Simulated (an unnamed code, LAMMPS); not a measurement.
# Charge trapping in glassy 67P2O5-20BaO-13Al2O3 (mol %) (86 atoms), part 2 of 4

Does an extra electron or hole in glassy 67P2O5-20BaO-13Al2O3 (mol %) (86 atoms) stay spread out, or do the atoms trap it?

unnamed code; Kohn-Sham DFT, PBE, PAW (set soft_2), plane waves.

The cell: 20 P, 3 Ba, 4 Al and 59 O. The quench rate of 20 K/ps far exceeds what a furnace or splat quench reaches. The starting topology of bonds comes from the classical model. Only the Γ point is sampled, in a cell whose shortest periodic width is 11 Å. Spin–orbit coupling is left out.

So far. Step 2 (Single point at the start): The r.m.s. force at the start is 1.2 eV/Å. Step 3 (Relaxation): The relaxation converged after 22 steps, 9.05 eV below its start, with a largest force component of 0.045 eV/Å.

### Step 4. Single point at the relaxed geometry

The electronic structure is read at the final geometry, in a run of its own.

Contents of input.yaml:

```yaml
crystal:
  lattice:
    - [10.77141, 0.0, 0.0]
    - [0.0, 10.77141, 0.0]
    - [0.0, 0.0, 10.77141]
  atoms:
    - { symbol: P, position: [0.08653, 0.69081, 0.23167] }
    - { symbol: P, position: [0.82895, 0.09438, 0.78106] }
    - { symbol: P, position: [0.23817, 0.96163, 0.44233] }
    - { symbol: P, position: [0.1339, 0.19528, 0.03693] }
    - { symbol: P, position: [0.20288, 0.96762, 0.88245] }
    - { symbol: P, position: [0.00477, 0.35526, 0.44105] }
    [... 74 atom lines left out ...]
    - { symbol: O, position: [0.92718, 0.94253, 0.10968] }
    - { symbol: O, position: [0.82574, 0.2405, 0.76974] }
    - { symbol: O, position: [0.9889, 0.62077, 0.16139] }
    - { symbol: O, position: [0.70071, 0.04081, 0.75873] }
    - { symbol: O, position: [0.16966, 0.63679, 0.59137] }
    - { symbol: O, position: [0.93142, 0.05221, 0.69567] }
kpoints:
  mp_grid: { grid: [1, 1, 1] }
hamiltonian:
  xc: pbe
scf:
  occupations: { method: fixed }
output:
  forces: true
  stress: true
  populations: true
  dos:
    method: { smearing: { sigma: 0.15 } }
    de: 0.1
    projected: { site_lists: { Al: [Al], Ba: [Ba], O: [O], P: [P] } }
  eigenvalues: true
  write_density: true
  write_potential: true
  volumetric_format: npy
  elf: true
```

Launch:

```bash
dft run input.yaml --threads 4 --pin off --max-ram 8192MiB --backend cpu --events-out ev --progress --plain --runs-dir out
```

Numbers of over 12 decimals in the logs are rounded to 6 here.

Log:

```text
[...]
Crystal: 86 atoms, lattice volume = 1249.734 Å³
Basis set: ecut = 420 eV, 24303 PW (Γ), exchange–correlation on 144×144×144 points (8 copies of the dense FFT grid, shifted against one another)
Bands: 334, of which v1, the nominal top of the filled ones, is band 248 counted from 1 (247 counted from 0)
Symmetry: 1 space group operations
[...]
k-points: 1
[...]
SCF iter   1: F=—  HF=-68639.538064 eV  |F-HF|=—  |Δ(HF+E_count)|=         —  Δρ=2.80e-3  dr2=1.04e-1  ethr=1.77e-3  ⟨swp⟩=7.0  Hψ=1348  notcnv=0  defer=84
[...]
SCF iter   9: F=-68639.541494 eV  HF=-68639.541494 eV  |F-HF|=1.95e-8  |Δ(HF+E_count)|=   3.39e-8  Δρ=2.09e-6  dr2=6.03e-8  ethr=2.02e-11  ⟨swp⟩=34.0  Hψ=4618  notcnv=0
SCF 1 converged in 9 iterations: F = -68639.541494 eV  dr2 = 6.03e-8
[...]
SCF converged after 9 iterations
Free energy (F): -68639.541494 eV
[...]
Internal energy: -68639.541494 eV  (E = F + TS)
E sigma→0 (E₀):  -68639.541494 eV
Fermi energy:    3.293475 eV
[...]
--- Forces (eV/Å), atoms counted from 1 ---
  atom   1  P      0.02604343    -0.00570549     0.01014585
  atom   2  P      0.00219060    -0.00078933    -0.00323493
  atom   3  P     -0.01182906     0.01579705     0.00116862
  atom   4  P     -0.00572373    -0.00100571     0.00124696
  atom   5  P      0.00308221    -0.00562574     0.00305781
  atom   6  P      0.01399354     0.00250494     0.01629244
  atom   7  P      0.00894575    -0.00318633    -0.01907793
  atom   8  P     -0.01653159    -0.00845949     0.00442264
  atom   9  P     -0.00901503    -0.00882740    -0.01694871
  atom  10  P      0.00912268     0.01890938    -0.01348330
  atom  11  P     -0.00344310     0.00599766    -0.01011857
  atom  12  P     -0.00587340    -0.01625637    -0.00379508
  atom  13  P     -0.01025696     0.00134839     0.00040640
  atom  14  P     -0.00585253     0.01267344    -0.01875994
[...]
atom  85  O      0.00309427    -0.01152125    -0.00210299
  atom  86  O     -0.01443910     0.00269626    -0.00315178
  max |Σ_I F_I| component: 8.36e-5 eV/Å
--- Stress (GPa, compression-positive) ---
        0.773112      -0.466989      -1.309913
       -0.466988       0.821989       1.107702
       -1.309912       1.107704       0.967578
  P = ⅓ Tr σ = 0.8542 GPa (8.542 kbar)
--- Band table (eV) ---
[...]
--- Löwdin populations: 86 sites ---
  site symbol       q [e]
     0      P      2.8033
     1      P      2.7582
     2      P      2.8295
[...]
85      O      6.7786
  spilling = 0.017069 (of n_electrons = 496.000000)
```

Wall time 22 s (4 threads of Arm Neoverse V1, shared host); peak memory 1.5 GiB.

Numbers from this run:

```
free energy                                      : -68639.5415 eV
free energy per atom                             : -798.1342 eV/atom
SCF cycles                                       : 9
pressure                                         : 0.8542 GPa
r.m.s. force component                           : 0.00903 eV/Å
longest force                                    : 0.05099 eV/Å
Fermi energy                                     : 3.293 eV
gap (highest filled to lowest empty level) : 4.005 eV
spilling of the projection                       : 0.01707
```

Löwdin charges by element and coordination (they lack the spilled electrons, 0.098 e an atom on average):

```
element  coordination  atoms  mean charge (e)  spread   least    most
     Al           all      4             1.38  0.0475    1.32    1.43
     Al             4      2             1.42  7.0e-4    1.42    1.43
     Al             5      2             1.33  0.0085    1.32    1.34
     Ba           all      3             1.82  0.0145    1.80    1.84
     Ba             6      2             1.83   0.008    1.82    1.84
     Ba             7      1             1.80       0    1.80    1.80
      O           all     59           -0.784  0.0617  -0.916  -0.693
      O             1      6           -0.774  0.0333  -0.815  -0.722
      O             2     48           -0.777  0.0598  -0.916  -0.693
      O             3      5           -0.861  0.0528  -0.913  -0.771
      P           all     20             2.19  0.0389    2.11    2.26
```

States in the cell by windows of 1 eV, zero at the Fermi level; the larger projections on atomic orbitals stand beside the total:

```csv
from (eV),to (eV),total,O p,P p,O s,Ba p
-18,-17,8.8,0.4,1.8,6.4,0.0
-17,-16,1.1,0.0,0.2,0.8,0.0
-16,-14,0.0,0.0,0.0,0.0,0.0
-14,-13,0.7,0.4,0.1,0.1,0.0
-13,-12,8.0,4.5,1.0,0.9,0.3
-12,-11,15.8,5.0,1.0,0.9,7.6
-11,-10,17.0,5.4,1.3,0.8,8.5
-10,-9,12.6,8.2,2.2,0.8,0.2
-9,-8,15.9,11.0,2.7,0.7,0.1
-8,-7,15.3,10.6,2.0,1.2,0.1
-7,-6,22.7,16.2,2.8,2.3,0.1
-6,-5,37.2,28.6,3.3,3.4,0.2
-5,-4,46.6,39.6,2.5,2.4,0.2
-4,-3,53.7,48.4,1.8,1.5,0.2
-3,-2,59.1,54.8,1.6,0.9,0.1
-2,-1,50.3,47.4,1.3,0.4,0.1
-1,0,14.9,14.1,0.3,0.1,0.0
0,1,2.0,1.9,0.0,0.0,0.0
1,3,0.0,0.0,0.0,0.0,0.0
3,4,0.9,0.1,0.0,0.2,0.0
4,5,3.4,0.2,0.1,0.3,0.0
```

With fixed occupations the program's Fermi level is the highest filled level; weight inside the gap is the broadening of levels at its edges.

Between -26 and -18 eV lie 112 more states.

The levels nearest the highest filled one (over half full), pooled over k-points and spins:

| level less the highest filled one (eV) | occupation |
| --- | --- |
| -0.685 | 2 |
| -0.510 | 2 |
| -0.372 | 2 |
| -0.362 | 2 |
| -0.0228 | 2 |
| 0 | 2 |
| 4.00 | 0 |
| 4.78 | 0 |
| 5.10 | 0 |
| 5.21 | 0 |
| 5.29 | 0 |
| 5.39 | 0 |

Electrostatic potential energy in the ab plane at fractional z = 0.447, with atoms of P and Al and O within 0.2 Å of it. With pseudopotentials it is smooth inside the atoms' cores, unlike the true potential.

Ten even steps from '0' (-49 eV) to '9' (11 eV), each cell a mean:
```
999983000489999999999854688999
999984001589999999999977889999
999998653238999999999988889999
999999983016999999999988889999
999999997458999999999986689999
999999999999999999999941169999
999999999999999999999951269999
999998899999999999999987799999
999875578999888889999999999999
998730046557743478999999999999
998610023003300058999999999999
998752255114400058999999998889
888767788778753478999999995348
467437999999985358999999995335
015668999999995247878899998740
004899999999998777666789999730
137899999999999976776689999862
789999999999999976676688999988
999999999999999876666765799999
999999999999998313788742599999
999999999889886102799865789999
999999997458888546999876678999
999998776568888899999864358999
999986212689999999999864468999
```
Columns run along a (10.8 Å; values clipped at the 3rd and 97th percentile), rows up along b (10.8 Å). Atoms in or near the plane, at fractional coordinates: P at (0.24, 0.96), P at (0.00, 0.36), P at (0.47, 0.53), Al at (0.64, 0.28), O at (0.32, 0.85), O at (0.54, 0.15), O at (0.33, 0.54), O at (0.79, 0.74).

Valence density in the ab plane at fractional z = 0.447, with atoms of P and Al and O within 0.2 Å of it. It is the smooth field of the valence electrons, not physical close to the nuclei.

Values in e/Å³, 13 rows by 16 columns, each cell a mean:
```
0.0 0.2 0.5 0.4 0.6 0.6 0.1 0.0 0.0 0.0 0.1 0.7 1.6 0.5 0.1 0.1
0.0 0.1 0.1 0.5 2.8 4.1 0.5 0.0 0.0 0.0 0.0 0.2 0.4 0.2 0.0 0.0
0.0 0.0 0.0 0.1 1.4 2.3 0.3 0.0 0.0 0.0 0.0 0.4 2.1 1.2 0.1 0.0
0.0 0.0 0.0 0.0 0.1 0.1 0.0 0.0 0.0 0.0 0.0 0.7 4.2 2.1 0.1 0.0
0.0 0.2 0.4 0.3 0.2 0.2 0.1 0.3 0.5 0.3 0.1 0.1 0.3 0.2 0.0 0.0
0.0 0.3 0.6 0.5 2.0 4.2 1.3 0.5 0.9 0.4 0.1 0.0 0.0 0.0 0.1 0.1
0.2 0.5 1.0 0.5 1.2 2.9 0.9 0.6 0.8 0.2 0.0 0.0 0.0 0.4 2.1 1.0
0.5 1.3 1.8 0.3 0.1 0.1 0.2 1.3 3.0 0.6 0.1 0.0 0.0 0.4 2.2 1.5
0.4 0.5 0.2 0.1 0.0 0.0 0.0 0.4 1.0 0.4 0.1 0.1 0.1 0.1 0.3 0.5
0.6 0.3 0.1 0.0 0.0 0.0 0.0 0.1 0.3 0.2 0.1 0.3 0.5 0.2 0.1 0.3
0.1 0.1 0.0 0.0 0.1 0.2 0.1 0.5 3.5 2.1 0.3 1.0 2.9 0.8 0.1 0.1
0.0 0.0 0.0 0.1 0.8 1.5 0.4 0.6 3.2 1.9 0.2 0.3 0.9 0.5 0.1 0.0
0.0 0.1 0.3 0.4 0.8 0.9 0.2 0.1 0.2 0.1 0.1 0.4 1.1 0.5 0.2 0.1
```
Columns run along a (10.8 Å), rows up along b (10.8 Å). Atoms in or near the plane, at fractional coordinates: P at (0.24, 0.96), P at (0.00, 0.36), P at (0.47, 0.53), Al at (0.64, 0.28), O at (0.32, 0.85), O at (0.54, 0.15), O at (0.33, 0.54), O at (0.79, 0.74).

The highest filled and lowest empty levels differ by 4.00 eV (at Γ alone); a semilocal functional tends to put such gaps too low. In a disordered cell it changes from sample to sample, and tail or defect levels can set it. Mean Löwdin charges: Al +1.38, Ba +1.82, O -0.78, P +2.19 e (they miss 1.7 % of the electrons, so they add up to more than the cell's charge).

### Step 5. An extra electron, atoms held

The electron count changes by one with the atoms held: a vertical process, on a uniform background, with spin and a narrow Fermi–Dirac smearing. Its energy against the neutral cell hangs on the program's zero of potential.

Contents of input.yaml:

```yaml
crystal:
  lattice:
    - [10.77141, 0.0, 0.0]
    - [0.0, 10.77141, 0.0]
    - [0.0, 0.0, 10.77141]
  atoms:
    [... the 86 atom lines of step 4 ...]
total_charge: -1
kpoints:
  mp_grid: { grid: [1, 1, 1] }
hamiltonian:
  xc: pbe
scf:
  occupations: { method: fermi_dirac, width: 0.01 }
  lower_state_search: "off"
output:
  forces: true
  stress: true
  populations: true
  dos:
    method: { smearing: { sigma: 0.1 } }
    de: 0.1
    projected: { site_lists: { Al: [Al], Ba: [Ba], O: [O], P: [P] } }
  eigenvalues: true
  write_density: true
  write_potential: true
  volumetric_format: npy
magnetization:
  spin_polarized: true
  initial_magnetization: 1
```

Log:

```text
[...]
Crystal: 86 atoms, lattice volume = 1249.734 Å³
Basis set: ecut = 420 eV, 24303 PW (Γ), exchange–correlation on 144×144×144 points (8 copies of the dense FFT grid, shifted against one another)
Bands: 335, of which v1, the nominal top of the filled ones, is band 249 counted from 1 (248 counted from 0)
Symmetry: 1 space group operations
[...]
k-points: 1
[...]
Starting moments: Σ|m| = 1 μB on 86 of 86 sites
[...]
SCF iter   1: F=—  HF=-68689.801906 eV  |F-HF|=—  |Δ(HF+E_count)|=         —  Δρ=5.34e-2 (↑5.31e-2 ↓5.34e-2)  dr2=1.84e2  dr2_m=9.79e-2  M=1.000 μB ∫|m|=1.047 μB  β_m=1.00  ethr=3.10e-3  ⟨swp⟩=15.0  Hψ=5091  notcnv=0  defer=92
[...]
spin=Collinear: Resta preconditioning applied to the charge; magnetization (m = ρ↑ − ρ↓) channel mixes plain (no charge-response kernel on spin).
SCF iter   2: F=—  HF=-68651.290272 eV  |F-HF|=—  |Δ(HF+E_count)|=         —  Δρ=2.75e-2 (↑2.75e-2 ↓2.74e-2)  dr2=6.30e1  dr2_m=1.82e-2  M=1.000 μB ∫|m|=1.054 μB  β_m=0.30  ethr=3.10e-3  ⟨swp⟩=3.0  Hψ=1261  notcnv=0  defer=162
[...]
SCF iter   8: F=—  HF=-68632.229686 eV  |F-HF|=—  |Δ(HF+E_count)|=   1.88e-2  Δρ=6.32e-4 (↑6.32e-4 ↓5.88e-4)  dr2=4.32e-3  dr2_m=3.16e-3  M=0.881 μB ∫|m|=0.916 μB  β_m=0.30  ethr=4.82e-6  ⟨swp⟩=5.5  Hψ=1060  notcnv=0  defer=159
[...]
spin-set hold released at iteration 8 (site moments contracting): the magnetisation degrees of freedom join the quasi-Newton model from the next iteration; the mixer history was flushed
SCF iter   9: F=—  HF=-68632.235484 eV  |F-HF|=—  |Δ(HF+E_count)|=   5.80e-3  Δρ=4.94e-4 (↑4.94e-4 ↓4.25e-4)  dr2=2.70e-3  dr2_m=1.82e-3  M=0.860 μB ∫|m|=0.897 μB  β_m=0.65  ethr=8.70e-7  ⟨swp⟩=3.0  Hψ=1036  notcnv=0  defer=159
SCF iter  10: F=—  HF=-68632.245409 eV  |F-HF|=—  |Δ(HF+E_count)|=   9.93e-3  Δρ=1.54e-4 (↑1.54e-4 ↓8.41e-5)  dr2=8.83e-4  dr2_m=8.93e-5  M=0.763 μB ∫|m|=0.802 μB  β_m=0.82  ethr=5.44e-7  ⟨swp⟩=5.0  Hψ=1416  notcnv=0  defer=159
[...]
SCF iter  17: F=-68632.248167 eV  HF=-68632.248167 eV  |F-HF|=6.04e-8  |Δ(HF+E_count)|=   9.68e-7  Δρ=2.18e-6 (↑1.91e-6 ↓2.18e-6)  dr2=9.46e-8  dr2_m=3.28e-8  M=0.532 μB ∫|m|=0.557 μB  β_m=0.92  ethr=2.01e-11  ⟨swp⟩=31.0  Hψ=9226  notcnv=0
SCF iter  18: F=-68632.248167 eV  HF=-68632.248167 eV  |F-HF|=4.06e-8  |Δ(HF+E_count)|=   1.63e-7  Δρ=1.33e-6 (↑1.32e-6 ↓1.33e-6)  dr2=7.82e-8  dr2_m=3.78e-10  M=0.527 μB ∫|m|=0.551 μB  ethr=1.90e-11  ⟨swp⟩=9.5  Hψ=5250  notcnv=0
SCF 1 converged in 18 iterations: F = -68632.248167 eV  dr2 = 7.82e-8
[...]
SCF converged after 18 iterations
Magnetization: 0.5270 μB (248.7635 up, 248.2365 down)
Absolute magnetization: 0.5510 μB (∫|ρ↑−ρ↓|, with the PAW one-centre terms)
[...]
Per-site moments (μB) at R_I (Å): [(0.00361955, 0.618098), (0.00239849, 0.621570), (0.000360785, 0.608379), (0.000839318, 0.617625), (0.00110458, 0.604182), [...]
Free energy (F): -68632.248167 eV
[...]
Internal energy: -68632.237227 eV  (E = F + TS)
E sigma→0 (E₀):  -68632.242697 eV
Entropy (-TS):   -0.010940 eV (-0.127 meV/atom)
Fermi energy:    7.311819 eV
[...]
Σ components = -68632.248167   (vs F -68632.248167, Δ=0.00e0)
--- Forces (eV/Å), atoms counted from 1 ---
  atom   1  P     -0.12980798    -0.07801529    -0.12469994
  atom   2  P     -0.03267942     0.06269132     0.06754744
  atom   3  P     -0.05801102    -0.00565910    -0.00014249
  atom   4  P     -0.09584044    -0.00687698    -0.05620824
[...]
atom  86  O      0.12972793    -0.05358654    -0.12753726
  max |Σ_I F_I| component: 6.72e-5 eV/Å
--- Stress (GPa, compression-positive) ---
        1.738425      -0.427808      -1.242044
       -0.427807       1.652681       1.000916
       -1.242042       1.000918       1.859111
  P = ⅓ Tr σ = 1.7501 GPa (17.501 kbar)
--- Band table (eV) ---
[...]
--- Löwdin populations: 86 sites ---
  site symbol       q [e]    m [muB]
     0      P      2.8240     0.0129
     1      P      2.7781     0.0114
     2      P      2.8363     0.0024
[...]
85      O      6.7833     0.0013
  spilling = 0.017126 (of n_electrons = 497.000000)
```

It took 68 s on 4 threads; peak memory 2.4 GiB; 4.5 min of CPU time.

An extra electron, atoms held: the energy stands 7.29 eV above that of the reference, with a moment of 0.53 μB. An odd electron should give 1 μB; this run ended with the carrier shared between both spins.

The levels nearest the highest filled one (over half full), pooled over k-points and spins:

```
level less the highest filled one (eV)  occupation
                                 -4.15           1
                                 -4.12           1
                                 -4.12           1
                                     0       0.763
                                0.0234       0.237
                                 0.796           0
                                 0.856           0
                                  1.13           0
```

Spin density in the ab plane at fractional z = 0.447, with atoms of P and Al and O within 0.2 Å of it.

Values in units of 1e-3 e/Å³, 13 rows by 16 columns, each cell a mean:
```
0.1 0.0 0.1 0.2 0.1 0.1 0.1 0.2 0.2 0.2 0.1 0.1 0.7 0.0 0.2 0.2
0.2 0.1 0.2 0.2 0.5 0.5 0.0 0.1 0.1 0.2 0.2 0.1 0.1 0.3 0.4 0.2
0.2 0.2 0.2 0.1 0.1 0.0 0.0 0.1 0.1 0.2 0.2 0.1 1.0 0.4 0.2 0.2
0.2 0.2 0.2 0.4 0.2 0.1 0.1 0.1 0.1 0.1 0.2 0.1 2.1 0.7 0.1 0.2
0.3 0.5 1.9 3.4 0.9 0.1 0.3 0.5 0.0 0.0 0.3 0.4 0.3 0.2 0.2 0.2
0.4 1.6 4.4 4.1 1.4 5.2 0.7 1.0 0.0 0.2 0.8 1.2 1.0 0.5 0.2 0.2
0.2 0.4 1.3 2.1 0.7 2.2 1.2 1.6 0.0 0.3 1.1 1.6 1.2 0.2 0.6 0.1
0.8 0.7 1.5 0.0 0.1 0.1 0.3 0.1 2.2 0.3 1.8 2.0 0.9 0.1 1.3 0.3
0.7 0.9 0.1 0.1 0.1 0.1 0.1 0.0 0.1 0.5 1.6 2.3 0.9 0.2 0.2 0.5
0.2 0.2 0.1 0.1 0.1 0.1 0.1 0.1 0.2 0.5 0.5 0.7 0.2 0.1 0.2 0.3
0.0 0.1 0.1 0.1 0.1 0.1 0.1 0.0 0.9 0.3 0.2 0.2 1.0 0.1 0.1 0.1
0.1 0.1 0.1 0.2 0.0 0.2 0.1 0.2 0.5 0.3 0.1 0.2 0.4 0.6 0.4 0.1
0.1 0.1 0.2 0.7 0.4 0.1 0.2 0.5 0.3 0.1 0.2 0.4 0.5 0.7 0.3 0.1
```
Columns run along a (10.8 Å), rows up along b (10.8 Å). Atoms in or near the plane, at fractional coordinates: P at (0.24, 0.96), P at (0.00, 0.36), P at (0.47, 0.53), Al at (0.64, 0.28), O at (0.32, 0.85), O at (0.54, 0.15), O at (0.33, 0.54), O at (0.79, 0.74).

(Part 2 of 4 ends here.)

[Logs are printed without paths, hosts, clocks, repeated set-up lines and the standing remarks that a program may print on its own settings, such as how far it seeks lower states.]

[Hosts, paths, dates, database ids (printed as entryN), source tags and the programs' standing remarks are cut or masked in the printed files.]
